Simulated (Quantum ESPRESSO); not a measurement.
# puckered GeS, 1 layer, stepped through strain along the second axis, part 2 of 7

Wanted: a table for puckered GeS, 1 layer against strain along the second axis, and what can be fitted to it.

Quantum ESPRESSO 7.5; plane-wave DFT, PBE, GBRV ultrasoft pseudopotentials.

So far. Step 2 (Relaxing cell and ions of the reference):  The last row is no step: it is a fresh SCF in the final cell with a new plane-wave basis, -0 meV from the row before.

### 3. Relaxation with pw.x, -4 %

Input file m0.relax.in:

```
&control
  prefix = 'm0.relax'
  outdir = './out'
  pseudo_dir = './pseudo'
  nstep = 40
  forc_conv_thr = 0.0003
  calculation = 'relax'
  tstress = .true.
/
&system
  ibrav = 0
  nat = 4
  ntyp = 2
  ecutwfc = 50
  ecutrho = 250
  occupations = 'smearing'
  smearing = 'fd'
  degauss = 0.002
/
&electrons
  conv_thr = 1e-09
  mixing_beta = 0.4
  electron_maxstep = 120
  mixing_mode = 'plain'
/
&ions
/
ATOMIC_SPECIES
  Ge  72.6300  ge_pbe_v1.4.uspp.F.UPF
  S   32.0600  s_pbe_v1.4.uspp.F.UPF
CELL_PARAMETERS angstrom
  4.51461824500000 0.00000000000000 0.00000000000000
  0.00000000000000 3.49477729152000 0.00000000000000
  0.00000000000000 0.00000000000000 17.44000000000000
ATOMIC_POSITIONS crystal
  Ge  0.068135627500 0.000000000000 0.426337155400
  S   0.431864372500 0.500000000000 0.439249835700
  S   0.931864372500 0.000000000000 0.560750164300
  Ge  0.568135627500 0.500000000000 0.573662844600
K_POINTS automatic
  8 8 1 0 0 0
```

Launch:

```sh
$ OMP_NUM_THREADS=1 mpirun -n 4 pw.x -nk 4 -in m0.relax.in > m0.relax.out
```

The log of the run:

```text
[banner, memory and clock lines left out]
Program PWSCF v.7.5 starts
[citation notice left out]

[...]
Message from routine setup:
[...]
bravais-lattice index     =            0
     lattice parameter (alat)  =       8.5314  a.u.
     unit-cell volume          =    1856.8791 (a.u.)^3
     number of atoms/cell      =            4
     number of atomic types    =            2
     number of electrons       =        40.00
     number of Kohn-Sham states=           24
     kinetic-energy cutoff     =      50.0000  Ry
     charge density cutoff     =     250.0000  Ry
     scf convergence threshold =      1.0E-09
     mixing beta               =       0.4000
     number of iterations used =            8  plain     mixing
     energy convergence thresh.=      1.0E-04
     force convergence thresh. =      3.0E-04
     Exchange-correlation=  SLA  PW   PBX  PBC
                           (   1   4   3   4   0   0   0)
     nstep                     =           40

[...]
PseudoPot. # 1 for Ge read from file:
     ./pseudo/ge_pbe_v1.4.uspp.F.UPF
     Pseudo is Ultrasoft + core correction, Zval = 14.0
     Generated by new atomic code, or converted to UPF format
     Using radial grid of  873 points,  6 beta functions with:
                l(1) =   0
                l(2) =   0
                l(3) =   1
                l(4) =   1
                l(5) =   2
                l(6) =   2
     Q(r) pseudized with  8 coefficients,  rinner =    1.400   1.400   1.400
                                                       1.400   1.400

     PseudoPot. # 2 for S  read from file:
     ./pseudo/s_pbe_v1.4.uspp.F.UPF
     Pseudo is Ultrasoft + core correction, Zval =  6.0
     Generated by new atomic code, or converted to UPF format
     Using radial grid of  907 points,  6 beta functions with:
                l(1) =   0
                l(2) =   0
                l(3) =   1
                l(4) =   1
                l(5) =   2
                l(6) =   2
     Q(r) pseudized with  8 coefficients,  rinner =    1.300   1.300   1.300
                                                       1.300   1.300

     atomic species   valence    mass     pseudopotential
     Ge               14.00    72.63000     Ge( 1.00)
     S                 6.00    32.06000     S ( 1.00)

      4 Sym. Ops. (no inversion) found ( 2 have fractional translation)

[...]
number of k points=    25  Fermi-Dirac smearing, width (Ry)=  0.0020
[...]
Dense  grid:   124103 G-vectors     FFT dimensions: (  48,  36, 180)

     Smooth grid:    88699 G-vectors     FFT dimensions: (  40,  30, 150)

     Initial potential from superposition of free atoms

     starting charge      39.9982, renormalised to      40.0000

     negative rho (up, down):  1.672E-04 0.000E+00
     Starting wfcs are   26 randomized atomic wfcs

     per-process dynamical memory:   111.3 Mb

     Self-consistent Calculation

     iteration #  1     ecut=    50.00 Ry     beta= 0.40
     Davidson diagonalization with overlap
     ethr =  1.00E-02,  avg # of iterations =  2.8

     Threshold (ethr) on eigenvalues was too large:
     Diagonalizing with lowered threshold

     Davidson diagonalization with overlap
     ethr =  3.38E-04,  avg # of iterations =  2.1

     negative rho (up, down):  2.175E-04 0.000E+00

     total energy              =    -475.53895990 Ry
     estimated scf accuracy    <       0.13347747 Ry

     iteration #  2     ecut=    50.00 Ry     beta= 0.40
[...]
negative rho (up, down):  2.586E-04 0.000E+00

[...]
total energy              =    -475.56246503 Ry
     estimated scf accuracy    <       0.01463230 Ry

     iteration #  3     ecut=    50.00 Ry     beta= 0.40
[...]
negative rho (up, down):  3.088E-04 0.000E+00

[...]
total energy              =    -475.56291193 Ry
     estimated scf accuracy    <       0.00402100 Ry

     iteration #  4     ecut=    50.00 Ry     beta= 0.40
[...]
negative rho (up, down):  3.285E-04 0.000E+00

[...]
total energy              =    -475.56318252 Ry
     estimated scf accuracy    <       0.00019952 Ry

     iteration #  5     ecut=    50.00 Ry     beta= 0.40
[...]
negative rho (up, down):  3.356E-04 0.000E+00

[...]
total energy              =    -475.56321467 Ry
     estimated scf accuracy    <       0.00003223 Ry

     iteration #  6     ecut=    50.00 Ry     beta= 0.40
[...]
negative rho (up, down):  3.405E-04 0.000E+00

[...]
total energy              =    -475.56322316 Ry
     estimated scf accuracy    <       0.00000360 Ry

[...]
iteration #  9     ecut=    50.00 Ry     beta= 0.40
[...]
negative rho (up, down):  3.459E-04 0.000E+00

[...]
total energy              =    -475.56322396 Ry
     estimated scf accuracy    <       0.00000002 Ry

     iteration # 10     ecut=    50.00 Ry     beta= 0.40
[...]
negative rho (up, down):  3.466E-04 0.000E+00

[...]
total energy              =    -475.56322396 Ry
     estimated scf accuracy    <          4.3E-09 Ry

     iteration # 11     ecut=    50.00 Ry     beta= 0.40
[...]
negative rho (up, down):  3.470E-04 0.000E+00

[...]
total energy              =    -475.56322397 Ry
     estimated scf accuracy    <          1.6E-09 Ry

     iteration # 12     ecut=    50.00 Ry     beta= 0.40
[...]
negative rho (up, down):  3.476E-04 0.000E+00

[...]
End of self-consistent calculation

          k = 0.0000 0.0000 0.0000 ( 11115 PWs)   bands (ev):

   -25.4797 -25.4711 -25.4638 -25.4610 -25.4303 -25.4216 -25.4183 -25.4145
   -25.4042 -25.3976 -15.6421 -13.9266  -9.0428  -6.2386  -5.8209  -5.0490
    -3.9543  -3.0445  -2.6922  -1.4283   0.2824   1.8189   2.4893   3.4327

          k = 0.0000 0.1615 0.0000 ( 11093 PWs)   bands (ev):

   -25.4772 -25.4686 -25.4653 -25.4623 -25.4296 -25.4217 -25.4193 -25.4160
   -25.4032 -25.3971 -15.5031 -13.8377  -9.1144  -6.4716  -5.7017  -4.9666
    -4.3755  -3.2911  -2.7059  -1.4831   0.4280   2.0796   2.5730   3.0108

[...]
the Fermi energy is    -0.4376 ev

!    total energy              =    -475.56322397 Ry
     estimated scf accuracy    <          1.2E-10 Ry
     smearing contrib. (-TS)   =      -0.00000000 Ry
     internal energy E=F+TS    =    -475.56322397 Ry

     The total energy is F=E-TS. E is the sum of the following terms:
     one-electron contribution =   -1359.03596749 Ry
     hartree contribution      =     698.90120197 Ry
     xc contribution           =    -133.34806727 Ry
     ewald contribution        =     317.91960882 Ry

     convergence has been achieved in  12 iterations

     negative rho (up, down):  3.476E-04 0.000E+00

     Forces acting on atoms (cartesian axes, Ry/au):

     atom    1 type  1   force =    -0.00505856    0.00000000   -0.00517271
     atom    2 type  2   force =     0.00505856    0.00000000   -0.00188892
     atom    3 type  2   force =     0.00505856    0.00000000    0.00188892
     atom    4 type  1   force =    -0.00505856    0.00000000    0.00517271

     Total force =     0.012767     Total SCF correction =     0.000040

     Computing stress (Cartesian axis) and pressure

     negative rho (up, down):  3.476E-04 0.000E+00
          total   stress  (Ry/bohr**3)                   (kbar)     P=        7.70
   0.00005286   0.00000000   0.00000000            7.78        0.00        0.00
   0.00000000   0.00008759   0.00000000            0.00       12.89        0.00
   0.00000000   0.00000000   0.00001658            0.00        0.00        2.44

     BFGS Geometry Optimization
     Energy error            =      1.6E-04 Ry
     Gradient error          =      5.2E-03 Ry/Bohr

     number of scf cycles    =   1
     number of bfgs steps    =   0

     energy             new  =    -475.5632239664 Ry

     new trust radius        =       0.0072350464 bohr
     new conv_thr            =       0.0000000010 Ry

ATOMIC_POSITIONS (crystal)
Ge               0.0675426930        0.0000000000        0.4261802013
S                0.4324573070        0.5000000000        0.4391925206
S                0.9324573070        0.0000000000        0.5608074794
Ge               0.5675426930        0.5000000000        0.5738197987

[...]
NEW-OLD atomic charge density approx. for the potential

     negative rho (up, down):  3.454E-04 0.000E+00

     per-process dynamical memory:   117.7 Mb

[...]
!    total energy              =    -475.56336591 Ry
[...]
Total force =     0.009428     Total SCF correction =     0.000073
[...]
number of bfgs steps    =   1
[...]
energy             new  =    -475.5633659061 Ry
[...]
new trust radius        =       0.0079585511 bohr
[...]
!    total energy              =    -475.56347336 Ry
[...]
Total force =     0.005947     Total SCF correction =     0.000006
[...]
number of bfgs steps    =   2
[...]
energy             new  =    -475.5634733554 Ry
[...]
new trust radius        =       0.0119378266 bohr
[...]
!    total energy              =    -475.56354323 Ry
[...]
Total force =     0.001101     Total SCF correction =     0.000002
[...]
number of bfgs steps    =   3
[...]
energy             new  =    -475.5635432282 Ry
[...]
new trust radius        =       0.0021680535 bohr
[...]
!    total energy              =    -475.56354524 Ry
[...]
Total force =     0.000699     Total SCF correction =     0.000008
[...]
number of bfgs steps    =   4
[...]
energy             new  =    -475.5635452420 Ry
[...]
new trust radius        =       0.0008233949 bohr
[...]
Self-consistent Calculation

     iteration #  1     ecut=    50.00 Ry     beta= 0.40
     Davidson diagonalization with overlap
     ethr =  1.00E-06,  avg # of iterations =  2.0

     Threshold (ethr) on eigenvalues was too large:
     Diagonalizing with lowered threshold

     Davidson diagonalization with overlap
     ethr =  1.98E-10,  avg # of iterations =  5.0

     negative rho (up, down):  3.452E-04 0.000E+00

     total energy              =    -475.56354580 Ry
     estimated scf accuracy    <       0.00000004 Ry

[...]
iteration #  6     ecut=    50.00 Ry     beta= 0.40
[...]
negative rho (up, down):  3.454E-04 0.000E+00

[...]
End of self-consistent calculation

          k = 0.0000 0.0000 0.0000 ( 11115 PWs)   bands (ev):

   -25.4766 -25.4689 -25.4609 -25.4585 -25.4286 -25.4203 -25.4173 -25.4138
   -25.4035 -25.3972 -15.5420 -13.8464  -8.9895  -6.2455  -5.7675  -5.0266
    -3.8404  -3.0649  -2.5911  -1.4339   0.2598   1.9412   2.5665   2.9187

          k = 0.0000 0.1615 0.0000 ( 11093 PWs)   bands (ev):

   -25.4741 -25.4663 -25.4624 -25.4597 -25.4279 -25.4204 -25.4184 -25.4153
   -25.4025 -25.3967 -15.4037 -13.7584  -9.0575  -6.4720  -5.6417  -4.9340
    -4.2696  -3.2326  -2.6853  -1.4882   0.4069   2.1008   2.6629   3.0015

[...]
the Fermi energy is    -0.5683 ev

!    total energy              =    -475.56354581 Ry
     estimated scf accuracy    <          6.5E-13 Ry
     smearing contrib. (-TS)   =      -0.00000000 Ry
     internal energy E=F+TS    =    -475.56354581 Ry

     The total energy is F=E-TS. E is the sum of the following terms:
     one-electron contribution =   -1353.76368440 Ry
     hartree contribution      =     696.29198578 Ry
     xc contribution           =    -133.32675391 Ry
     ewald contribution        =     315.23490672 Ry

     convergence has been achieved in   6 iterations

     negative rho (up, down):  3.454E-04 0.000E+00

     Forces acting on atoms (cartesian axes, Ry/au):

     atom    1 type  1   force =     0.00023922    0.00000000   -0.00024418
     atom    2 type  2   force =    -0.00023922    0.00000000    0.00000107
     atom    3 type  2   force =    -0.00023922    0.00000000   -0.00000107
     atom    4 type  1   force =     0.00023922   -0.00000000    0.00024418

     Total force =     0.000590     Total SCF correction =     0.000001

     Computing stress (Cartesian axis) and pressure

     negative rho (up, down):  3.454E-04 0.000E+00
          total   stress  (Ry/bohr**3)                   (kbar)     P=        5.41
   0.00003169   0.00000000   0.00000000            4.66        0.00        0.00
   0.00000000   0.00007903   0.00000000            0.00       11.63        0.00
   0.00000000   0.00000000  -0.00000049            0.00        0.00       -0.07

     Energy error            =      5.7E-07 Ry
     Gradient error          =      2.4E-04 Ry/Bohr

     bfgs converged in   6 scf cycles and   5 bfgs steps
     (criteria: energy <  1.0E-04 Ry, force <  3.0E-04 Ry/Bohr)

     End of BFGS Geometry Optimization

     Final energy             =    -475.5635458117 Ry

     File ./out/m0.relax.bfgs deleted, as requested
Begin final coordinates

ATOMIC_POSITIONS (crystal)
Ge               0.0658996385       -0.0000000000        0.4256420669
S                0.4341003615        0.5000000000        0.4389911887
S                0.9341003615        0.0000000000        0.5610088113
Ge               0.5658996385        0.5000000000        0.5743579331
End final coordinates

[...]
```

It took 3.6 min on 4 MPI ranks of Arm Neoverse V1, shared host; peak memory 0.91 GiB.

Relaxation path:

```
step  energy less that of the first step (eV)  largest force (eV/Å)
   1                                   0.0000                0.1860
   2                                  -0.0019                0.1383
   3                                  -0.0034                0.0888
   4                                  -0.0043                0.0188
   5                                  -0.0044                0.0111
   6                                  -0.0044                0.0088
```

The atoms that moved most (Å):

```
atom      dx     dy      dz  length
 Ge1  -0.010  0.000  -0.012   0.016
 Ge4  -0.010  0.000   0.012   0.016
  S2   0.010  0.000  -0.005   0.011
  S3   0.010  0.000   0.005   0.011
```

The relaxed structure:

```xyz
4
Lattice="4.5146 0.0000 0.0000 0.0000 3.4948 0.0000 0.0000 0.0000 17.4400" Properties=species:S:1:pos:R:3
Ge    0.2975    0.0000    7.4232
S     1.9598    1.7474    7.6560
S     4.2171    0.0000    9.7840
Ge    2.5548    1.7474   10.0168
```

The relaxation lowers the energy by 1 meV an atom.

Read from the output:

```
free energy  : -6470.3717 eV
Fermi energy : -0.5683 eV
```

(Part 2 of 7 ends here.)

[Logs are printed without paths, hosts, clocks, repeated set-up lines and the standing remarks that a program may print on its own settings, such as how far it seeks lower states.]

[Hosts, paths, dates, database ids (printed as entryN), source tags and the programs' standing remarks are cut or masked in the printed files.]

[Maps of the electrostatic potential energy from the unnamed code leave out the sawtooth potential of an applied field or a dipole correction, so their vacuum need not be flat; planar profiles and work functions include it.]
